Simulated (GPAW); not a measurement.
# zinc-blende (ZnTe)₁₋ₓ(CdTe)ₓ at x = 0.25: the Te K absorption edge, part 3 of 3

Aim: the Te K edge in zinc-blende (ZnTe)₁₋ₓ(CdTe)ₓ at x = 0.25, one member of a composition series.

GPAW 26.7.0; X-ray absorption from dipole matrix elements to empty bands, plane-wave PAW LDA.

So far. Step 5 (Spectrum with XCH, Te atom 2): Main maxima below 22 eV (height): 7.0 eV (1.14) and 20.0 eV (1.01). A K edge sees empty p states on the absorber. Step 5 (Spectrum with XCH, Te atom 2): The energy difference (zero at 31877 eV) isn't read as a photon energy: for so heavy an absorber the terms left out (the hole's spin, the functional's error) amount to tens of eV or more.

## 7. Spectrum with XCH, Zn atom 1

The holes are 8.8 Å apart. The excited electron is kept in the cell, where it fills the lowest empty states and screens the hole. After the field has converged, empty bands are computed with the density fixed and the dipole matrix elements are summed.

The absorber has 2 Te at 2.65 Å and 2 Te at 2.68 Å (tetrahedral).

Contents of xas.py:

```python
import numpy as np
from ase import Atoms
from ase.parallel import parprint, paropen
from gpaw import GPAW, PW, FermiDirac, Mixer, MixerDif, setup_paths
from gpaw.test import gen
setup_paths.insert(0, '.')
gen('Zn', name='fch1s', xcname='LDA', corehole=(1, 0, 1), write_xml=True)
from gpaw.mpi import world
world.barrier()

atoms = Atoms('ZnTeCdTeZnTeZnTeZnTeZnTeZnTeCdTe',
    cell=[[0, 6.19825, 6.19825],
     [6.19825, 0, 6.19825],
     [6.19825, 6.19825, 0]],
    scaled_positions=[[0.9991887, 0.0012437, 0.001123],
     [0.1300372, 0.1314564, 0.1100148],
     [0.0014204, 0.9997034, 0.4981986],
     [0.1285339, 0.129246, 0.6299245],
     [0.0007192, 0.5022151, 0.9983129],
     [0.1248198, 0.6258872, 0.124691],
     [0.9996836, 0.4990515, 0.4988759],
     [0.1166139, 0.6140647, 0.6331271],
     [0.5000442, 0.9990728, 0.9986393],
     [0.6242408, 0.1238489, 0.1250421],
     [0.49842, 0.0016715, 0.4993172],
     [0.6155177, 0.1162344, 0.6333183],
     [0.499783, 0.4981747, 0.0016095],
     [0.6307168, 0.629468, 0.1102489],
     [0.5029669, 0.5024344, 0.4983814],
     [0.6297219, 0.6311229, 0.6304181]],
    pbc=True)
atoms.calc = calc = GPAW(legacy_gpaw=True, mode=PW(400, force_complex_dtype=True), xc='LDA', setups={0: 'fch1s'},
    kpts={'size': (3, 3, 3), 'gamma': True}, occupations=FermiDirac(0.04),
    charge=-1, mixer=Mixer(0.1, 5, 50), maxiter=150,
    convergence={'density': 0.0001, 'eigenstates': 1e-6}, txt='scf.txt')
energy = atoms.get_potential_energy() + calc.get_reference_energy()
ef = calc.get_fermi_level()
out = dict(energy=energy, fermi=ef, forces=atoms.get_forces().tolist())
parprint(f'all-electron energy {energy:.4f} eV, Fermi level {ef:.4f} eV')
ev = np.array([[calc.get_eigenvalues(k, s) for k in range(len(calc.get_ibz_k_points()))] for s in range(calc.get_number_of_spins())])
out['homo'], out['lumo'], out['counts'] = ev[ev < ef].max(), ev[ev > ef].min(), sorted(set((ev < ef).sum((0, 2)).tolist()))
out['filled'] = (ev[:, 0] < ef).sum(1).tolist()

from ase.units import Ha
from gpaw.xas import dipole_matrix_elements
nb = int(calc.get_number_of_electrons() / 2) + 242
top, nb = nb, nb + 8 + nb // 12
nscf = calc.fixed_density(kpts={'size': (3, 3, 3), 'gamma': True}, nbands=nb,
    convergence={'bands': top, 'eigenstates': 5e-3}, maxiter=60, txt='nscf.txt')
cell = atoms.cell.array
ops = [cell.T @ U.T @ np.linalg.inv(cell.T) for U in nscf.wfs.kd.symmetry.op_scc]
filled = [72]  # bands filled in the ground state, by spin
E = np.arange(-6, 30, 0.1)
fwhm = np.interp(E, [4, 25], [1.67, 3.5])
Y, X, zero, highest = 0, 0, 1e9, 1e9
for spin in range(nscf.get_number_of_spins()):
    wfs = nscf.wfs
    mine = wfs.bd.get_slice()  # this rank's bands
    A = dipole_matrix_elements(wfs.setups[0])
    eps = np.zeros((wfs.kd.nibzkpts, nb))
    d = np.zeros((3, A.shape[1], wfs.kd.nibzkpts, nb), complex)
    for kpt in wfs.kpt_u:
        if kpt.s == spin and 0 in kpt.P_ani:
            eps[kpt.k, mine] = kpt.eps_n * Ha
            d[:, :, kpt.k, mine] = (kpt.weight * wfs.nspins / 2) ** 0.5 * np.inner(A, kpt.P_ani[0])
    world.sum(eps)
    world.sum(d)
    T = np.einsum('amkn,bmkn->abkn', d, d.conj()).real
    T = sum(np.einsum('ai,ijkn,bj->abkn', R, T, R) for R in ops) / len(ops)
    empty = np.ones_like(eps, bool) & (np.arange(nb) >= filled[spin])
    zero, highest = min(zero, eps[empty].min()), min(highest, eps[:, top - 1].min())
    lines = [(eps, T, empty)] if spin == 0 else lines + [(eps, T, empty)]
for eps, T, empty in lines:
    f = np.einsum('aakn->akn', T).reshape(3, -1)
    x = eps.ravel() - zero
    w = np.interp(x, E, fwhm) / 2.35482
    g = np.exp(-0.5 * ((E[:, None] - x) / w) ** 2) / (w * (2 * np.pi) ** 0.5)
    Y = Y + (f * empty.ravel()) @ g.T
    X = X + (f * ~empty.ravel()) @ g.T
out.update(E=E.round(2).tolist(), xas=Y.tolist(), xes=X.tolist(), zero=zero, valid=highest - zero, nk=len(eps), nb=nb)
for i in range(0, len(E), 10):
    parprint(f'{E[i]:7.2f}', *(f'{v:10.3e}' for v in Y[:, i]))
import json
with paropen('out.json', 'w') as f:
    json.dump(out, f)
```

The run is started by

```
$ OMP_NUM_THREADS=1 mpirun -n 4 gpaw python xas.py
```

Numbers of over 12 decimals in the logs are rounded to 6 here.

What it wrote:

```text
Input parameters:
  charge: -1
  convergence: {density: 0.0001,
                eigenstates: 1e-06}
  kpts: {gamma: True,
         size: (3, 3, 3)}
  maxiter: 150
  mixer: {backend: pulay,
          beta: 0.1,
          method: separate,
          nmaxold: 5,
          weight: 50}
  mode: {ecut: 400.0,
         force_complex_dtype: True,
         name: pw}
  occupations: {fixmagmom: False,
[...]
*d    :    -0.035193
--------------------------------

Diagonalizing with gridspacing h=0.050

state   all-electron     PAW
-------------------------------
4s:      -0.603317    -0.603615
4p:      -0.343743    -0.343956
3d:      -1.035193    -1.035651
*f:                   -0.018332
-------------------------------
all-electron energy -2064278.0784 eV, Fermi level 5.2603 eV
[...]
28.00  1.854e-07  1.856e-07  1.880e-07
  29.00  1.794e-07  1.796e-07  1.817e-07
[key lines of the parts left out:]
Converged after 16 iterations.
Dipole moment: (-41.673405, -41.738082, -39.074403) |e|*Ang
Free energy:    -58.446440
Fermi level: 5.26028
```

It took 6.1 min on 4 MPI ranks of Intel Xeon Platinum 8259CL at 2.50GHz (Skylake/Cascade Lake), shared host; peak memory 0.82 GiB; 25 min of CPU time.

The Zn K spectrum, Zn atom 1, excited-electron core hole (neutral cell) (energy from the bottom of the conduction band, which holds the excited electron; intensity scaled to a mean of 1 over the first 20 eV):

```csv
E (eV),isotropic,ε ∥ x,ε ∥ z
-2.0,0.00,0.00,0.00
-1.4,0.00,0.00,0.00
-0.8,0.00,0.00,0.00
-0.2,0.03,0.03,0.02
0.4,0.09,0.10,0.08
1.0,0.23,0.25,0.20
1.6,0.47,0.49,0.42
2.2,0.83,0.86,0.76
2.8,1.31,1.36,1.22
3.4,1.75,1.79,1.69
4.0,1.98,1.97,2.00
4.6,1.89,1.85,1.96
5.2,1.59,1.56,1.65
5.8,1.36,1.34,1.40
6.4,1.23,1.21,1.26
7.0,1.06,1.05,1.09
7.6,0.94,0.93,0.96
8.2,0.93,0.92,0.94
8.8,1.02,1.01,1.03
9.4,1.15,1.14,1.17
10.0,1.28,1.28,1.30
10.6,1.36,1.36,1.36
11.2,1.29,1.30,1.27
11.8,1.07,1.08,1.04
12.4,0.83,0.84,0.81
13.0,0.74,0.74,0.73
13.6,0.79,0.79,0.79
14.2,0.85,0.85,0.86
14.8,0.83,0.83,0.83
15.4,0.73,0.73,0.72
16.0,0.63,0.64,0.63
16.6,0.62,0.62,0.63
17.2,0.69,0.69,0.71
17.8,0.80,0.79,0.81
18.4,0.87,0.87,0.89
19.0,0.90,0.90,0.91
19.6,0.90,0.90,0.90
20.2,0.88,0.88,0.87
20.8,0.88,0.88,0.86
21.4,0.90,0.91,0.88
22.0,0.93,0.94,0.91
22.6,0.94,0.95,0.91
23.2,0.90,0.92,0.87
23.8,0.84,0.85,0.81
24.4,0.78,0.78,0.76
25.0,0.75,0.76,0.74
25.6,0.78,0.79,0.78
26.2,0.87,0.87,0.87
26.8,0.98,0.98,0.99
27.4,1.08,1.07,1.09
28.0,1.13,1.13,1.14
```

Main maxima below 27 eV (height): 4.2 eV (1.98), 10.6 eV (1.36), 14.4 eV (0.86) and 22.4 eV (0.94). 

The total-energy difference is 9672.81 eV. One term is added: -30.82 eV, since the hole is spin-paired here and a spin-polarised one costs that much less in the free atom (computed apart). The photon energy is then 9641.99 eV. The tabulated edge of the element is 9659 eV. The functional leaves an error in such absolute values: in the free atom LDA prices this hole 19.1 eV below PBE (computed apart), and PBE is itself good to a few eV.

## 8. Summary of results

- absorber and edge: Te K, atom 2 of the ground-state input (counted from 1)
- surroundings: 3 Zn at 2.65 Å and 1 Cd at 2.78 Å (distorted tetrahedral)
- highest intensity below 22 eV: 7.0 eV above the zero, height 1.14

The Te K edge of atom 2, with 3 Zn at 2.65 Å and 1 Cd at 2.78 Å (distorted tetrahedral), has its highest intensity of the first 22 eV at 7.0 eV above the zero, 1.1 times the mean level of the first 20 eV (Gaussian full width 9.89 eV). The script folds with a Gaussian, whereas the core hole's own line is a Lorentzian, so the onset is too steep and the first peak too high.

[Banner, clock and machine lines of the logs are left out without a mark of their own.]

[Logs are printed without paths, hosts, clocks, repeated set-up lines and the standing remarks that a program may print on its own settings, such as how far it seeks lower states.]

[Hosts, paths, dates, database ids (printed as entryN), source tags and the programs' standing remarks are cut or masked in the printed files.]

[Lists of maxima count a maximum above −3 eV only where it reaches 4 % of the highest in the window and stands out from its surroundings by 2 % of it (1.5 % where it reaches 55 %); shoulders and weaker maxima are passed over, and of the rest the first, up to two pre-edge ones and the few strongest are named.]
